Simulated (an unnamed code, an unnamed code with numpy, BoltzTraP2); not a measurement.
# Carriers in CsCuI2 (invented, alpha-NaFeO2 type), part 2 of 3

How do electrons and holes move in CsCuI2 (invented, alpha-NaFeO2 type)? Find the band edges, their curvature and the transport coefficients against doping.

unnamed code; DFT PBEsol, scalar-relativistic, plane waves, PAW.

So far, gap on the ground-state mesh (eV): step 2 (a first look on a coarse mesh) 1.21; step 3 (relaxing cell and atoms) 1.30; step 4 (relaxing cell and atoms, k-mesh 9×9×9, smearing width 0.02 eV) 1.34; step 7 (k-mesh 9×9×9, smearing width 0.01 eV, other band count) 1.34.

## 8. Boltzmann transport at constant relaxation time

The bands are interpolated by star functions and summed on a fine mesh. With rigid bands and one relaxation time τ, the Seebeck coefficient is free of τ and the conductivities scale with it.

This step: DFT PBEsol, scalar-relativistic, plane waves, PAW (unnamed code with numpy post-processing).

Numbers from this step:

```
hole density-of-states mass at 300 K     : 5.44 m_e, all valleys
electron density-of-states mass at 300 K : 0.258 m_e, all valleys; rough where light
gap used                                 : 1.336 eV
```

Rigid bands, constant relaxation time; rows that the mesh does not resolve are left out; y agrees with x. Transport, by row, the first 40 of 48 rows:

```
T (K)  doping (cm^-3, + holes)  mu - E_VBM (eV)  S x (uV/K)  S z (uV/K)  sigma/tau x (1/(Ω m s))  sigma/tau z (1/(Ω m s))  kappa_e/tau x (W/(m K s))  kappa_e/tau z (W/(m K s))  S² sigma/tau x (W/(m K² s))  S² sigma/tau z (W/(m K² s))  R_H, B along z (cm³/C)  Lorenz number (1e-8 V²/K²)  conductivity mass (m_e)  minority/majority carriers  mean S with tau ~ 1/DOS (uV/K)
  300                 -1.00e21            2.006       -30.9       -27.4                  5.49e19                  5.02e19                    3.99e14                    3.56e14                      5.25e10                      3.78e10                -0.00615                         2.4                    0.528                    6.30e-35                            -4.8
  300                 -3.00e20             1.81       -35.3       -36.9                  2.08e19                  1.87e19                    1.64e14                    1.50e14                      2.59e10                      2.55e10                 -0.0208                        2.64                     0.42                    4.10e-31                            33.1
  300                 -1.00e20            1.605       -39.1         -37                  8.62e18                  8.09e18                    6.14e13                    5.73e13                      1.32e10                      1.11e10                 -0.0626                        2.37                    0.334                    3.40e-27                           -15.9
  300                 -3.00e19            1.462       -79.4       -77.9                  2.93e18                  2.84e18                    1.95e13                    1.88e13                      1.85e10                      1.72e10                  -0.209                        2.21                    0.292                    2.90e-24                           -47.5
  300                 -1.00e19             1.39        -141      -139.8                  1.03e18                  1.01e18                    6.26e12                    6.08e12                      2.05e10                      1.97e10                  -0.625                        2.02                    0.276                    1.40e-22                          -100.8
  300                 -3.00e18            1.341      -229.7      -228.8                  3.15e17                  3.10e17                    1.81e12                    1.76e12                      1.66e10                      1.62e10                   -2.08                         1.9                    0.269                    3.10e-21                          -183.3
  300                 -1.00e18            1.308      -319.5      -318.7                  1.06e17                  1.04e17                    5.92e11                    5.76e11                      1.08e10                      1.06e10                   -6.25                        1.86                    0.268                    3.40e-20                          -270.6
  300                 -1.00e17            1.246      -515.7      -514.9                  1.06e16                  1.04e16                    5.87e10                    5.71e10                       2.82e9                       2.77e9                   -62.5                        1.84                    0.267                    3.70e-18                          -465.5
  300                  1.00e17           0.2085       934.5       912.1                  2.08e15                  5.56e14                     9.79e9                     2.07e9                       1.81e9                       4.63e8                    45.7                        1.53                     1.79                    3.80e-18                           842.6
  300                  1.00e18            0.149       736.1       713.7                  2.08e16                  5.56e15                    9.79e10                    2.07e10                      1.13e10                       2.83e9                    4.57                        1.53                     1.79                    3.80e-20                           644.2
  300                  3.00e18           0.1205       641.5       619.1                  6.23e16                  1.67e16                    2.93e11                    6.19e10                      2.56e10                       6.39e9                    1.52                        1.53                      1.8                    4.20e-21                           549.7
  300                  1.00e19           0.0893         538       515.5                  2.08e17                  5.55e16                    9.77e11                    2.06e11                      6.00e10                      1.48e10                   0.455                        1.53                      1.8                    3.70e-22                           446.4
  300                  3.00e19           0.0605       443.9       421.3                  6.21e17                  1.66e17                    2.92e12                    6.14e11                      1.22e11                      2.94e10                   0.151                        1.53                      1.8                    4.10e-23                           353.1
  300                  1.00e20           0.0282       342.2       319.1                  2.05e18                  5.44e17                    9.56e12                    2.01e12                      2.40e11                      5.54e10                  0.0445                        1.52                     1.82                    3.50e-24                           253.9
  300                  3.00e20          -0.0034       252.4       227.9                  6.00e18                  1.56e18                    2.76e13                    5.73e12                      3.82e11                      8.10e10                  0.0142                         1.5                     1.87                    3.50e-25                           170.8
  300                  1.00e21          -0.0441       159.6       130.9                  1.84e19                  4.48e18                    8.33e13                    1.72e13                      4.70e11                      7.68e10                 0.00382                        1.48                     2.04                    2.20e-26                            96.2
  600                 -1.00e21            1.994       -61.5       -51.4                  5.39e19                  4.79e19                    8.01e14                    6.33e14                      2.04e11                      1.27e11                -0.00619                        2.39                    0.543                    2.40e-17                             1.6
  600                 -3.00e20            1.786       -70.4       -70.4                  2.05e19                  1.85e19                    3.41e14                    3.06e14                      1.02e11                      9.19e10                  -0.021                        2.77                    0.426                    4.40e-15                            22.5
  600                 -1.00e20            1.592       -81.1       -77.7                  8.38e18                  7.81e18                    1.21e14                    1.12e14                      5.51e10                      4.72e10                  -0.063                        2.39                    0.344                    5.50e-13                           -32.1
  600                 -3.00e19            1.442      -142.6      -139.6                  2.81e18                  2.70e18                    3.50e13                    3.29e13                      5.71e10                      5.26e10                   -0.21                        2.06                    0.305                    3.40e-11                           -93.9
  600                 -1.00e19            1.354      -221.4      -218.8                  9.74e17                  9.43e17                    1.14e13                    1.07e13                      4.78e10                      4.52e10                  -0.628                        1.93                    0.292                    5.60e-10                          -169.4
  600                 -3.00e18             1.28        -319      -316.5                  2.97e17                  2.88e17                    3.35e12                    3.18e12                      3.02e10                      2.89e10                   -2.09                        1.87                    0.288                     7.80e-9                            -265
  600                 -1.00e18             1.22      -411.8      -409.4                  9.93e16                  9.66e16                    1.11e12                    1.05e12                      1.68e10                      1.62e10                   -6.28                        1.85                    0.286                     7.50e-8                          -357.1
  600                 -1.00e17            1.099      -609.4        -607                  9.95e15                  9.68e15                    1.11e11                    1.05e11                       3.70e9                       3.57e9                   -62.8                        1.84                    0.286                     7.70e-6                          -554.3
  600                  1.00e17           0.4902        1007        1004                  1.43e15                  3.32e14                     8.60e9                     3.38e9                       1.45e9                       3.35e8                    42.8                        1.07                     2.65                     7.70e-6                           929.9
  600                  1.00e18           0.3712       808.8       806.4                  1.43e16                  3.32e15                    8.29e10                    3.07e10                       9.36e9                       2.16e9                    4.28                        1.02                     2.65                     7.70e-8                           755.8
  600                  3.00e18           0.3143       714.1       711.7                  4.29e16                  9.96e15                    2.48e11                    9.21e10                      2.19e10                       5.05e9                    1.43                        1.02                     2.65                     8.60e-9                           661.4
  600                  1.00e19            0.252       610.4         608                  1.43e17                  3.32e16                    8.28e11                    3.07e11                      5.33e10                      1.23e10                   0.428                        1.02                     2.65                    7.70e-10                           557.7
  600                  3.00e19            0.195       515.8       513.5                  4.28e17                  9.93e16                    2.48e12                    9.21e11                      1.14e11                      2.62e10                   0.142                        1.03                     2.65                    8.50e-11                           463.4
  600                  1.00e20           0.1321       412.2       410.4                  1.42e18                  3.28e17                    8.23e12                    3.07e12                      2.41e11                      5.53e10                  0.0425                        1.03                     2.67                    7.60e-12                           360.6
  600                  3.00e20           0.0734       318.1       317.5                  4.19e18                  9.60e17                    2.44e13                    9.21e12                      4.24e11                      9.68e10                   0.014                        1.04                     2.72                    8.10e-13                           268.7
  600                  1.00e21           0.0047       215.8       219.9                  1.32e19                  2.95e18                    7.85e13                    3.07e13                      6.15e11                      1.43e11                 0.00406                        1.07                     2.88                    6.50e-14                           173.4
  900                 -1.00e21             1.97       -91.6       -71.2                  5.23e19                  4.44e19                    1.20e15                    8.17e14                      4.38e11                      2.25e11                -0.00625                        2.41                    0.567                    2.50e-11                            13.5
  900                 -3.00e20            1.751      -107.4      -101.5                  1.98e19                  1.78e19                    5.12e14                    4.22e14                      2.28e11                      1.84e11                 -0.0213                         2.8                    0.442                     1.40e-9                               7
  900                 -1.00e20            1.564      -129.6      -124.6                  7.94e18                  7.36e18                    1.88e14                    1.67e14                      1.33e11                      1.14e11                 -0.0639                        2.59                    0.364                     4.70e-8                           -51.8
  900                 -3.00e19            1.405      -197.9      -193.4                  2.64e18                  2.50e18                    5.42e13                    4.92e13                      1.03e11                      9.34e10                  -0.212                        2.25                    0.326                     1.20e-6                          -130.6
  900                 -1.00e19            1.297      -281.2      -276.9                  9.09e17                  8.68e17                    1.76e13                    1.61e13                      7.18e10                      6.65e10                  -0.635                        2.13                    0.315                     1.50e-5                          -214.9
  900                 -3.00e18            1.195      -380.7      -376.5                  2.76e17                  2.64e17                    5.26e12                    4.80e12                      4.00e10                      3.75e10                   -2.12                        2.08                    0.311                     1.80e-4                          -314.5
  900                 -1.00e18            1.107      -473.7      -469.8                  9.25e16                  8.86e16                    1.80e12                    1.61e12                      2.08e10                      1.96e10                   -6.34                        2.11                    0.309                      0.0017                          -407.8
  900                 -1.00e17           0.9383      -632.8      -648.9                  1.08e16                  1.02e16                    6.86e11                    3.06e11                       4.32e9                       4.31e9                   -53.6                        5.86                        -                        0.13                          -593.7
```

Mean of the diagonal. The Seebeck coefficient by p-type doping:

| p-type doping (cm^-3) | 300 K (μV/K) | 600 K (μV/K) | 900 K (μV/K) |
| --- | --- | --- | --- |
| 1.0e17 | 927 | 1006 | -138 |
| 1.0e18 | 729 | 808 | 793 |
| 3.0e18 | 634 | 713 | 745 |
| 1.0e19 | 530 | 610 | 646 |
| 3.0e19 | 436 | 515 | 552 |
| 1.0e20 | 334 | 412 | 449 |
| 3.0e20 | 244 | 318 | 354 |
| 1.0e21 | 150 | 217 | 252 |

The density of states has structure finer than the step of the table below, so its rows give means over 0.2 eV, whole bins alone (the curve runs from -1.5 to 2.82 eV). Peaks (eV: height): -1.08: 38.3, -1.04: 36.2, -0.36: 18.0, -0.14: 12.4, 2.68: 7.94.

The density of states by energy, zero at the valence-band maximum; means over each step:

```csv
energy (eV),density of states (states/eV/cell)
-1.4,0.240
-1.2,3.04
-1.0,25.0
-0.8,1.95
-0.6,0.0487
-0.4,8.55
-0.2,9.53
0.0,1.87
0.2,0
0.4,0
0.6,0
0.8,0
1.0,0
1.2,0
1.4,0.0291
1.6,0.0838
1.8,0.240
2.0,0.703
2.2,1.54
2.4,3.57
2.6,5.75
```

Settings: bands on 18×18×18 points, 3231 star functions (5 a point), sums on 120×120×120; no shift of the gap.

The thermal density-of-states mass of electrons, 0.26 mₑ, agrees with 0.25 mₑ from the curvature and the valley count.

## 9. BoltzTraP2

A public code on the same bands checks the own sums.

This step: DFT PBEsol, scalar-relativistic, plane waves, PAW; rigid bands, constant relaxation time (BoltzTraP2 26.3.1).

Run with:

```
$ btp2 -vv -n 2 interpolate -m 8 -e -0.1 -E 0.1 boltztrap.boltztrap
$ btp2 -vv -n 2 integrate interpolation.bt2 300:1000:300
```

Run time: 8.7 s. Hardware: 2 threads of Intel Xeon 6975P-C (Granite Rapids), shared host; peak memory 2.7 GiB; 13 s of CPU time.

(Part 2 of 3 ends here.)

[Launcher and loader lines and one remark on files are left out of these logs.]

[Logs are printed without paths, hosts, clocks, repeated set-up lines and the standing remarks that a program may print on its own settings, such as how far it seeks lower states.]

[Hosts, paths, dates, database ids (printed as entryN), source tags and the programs' standing remarks are cut or masked in the printed files.]
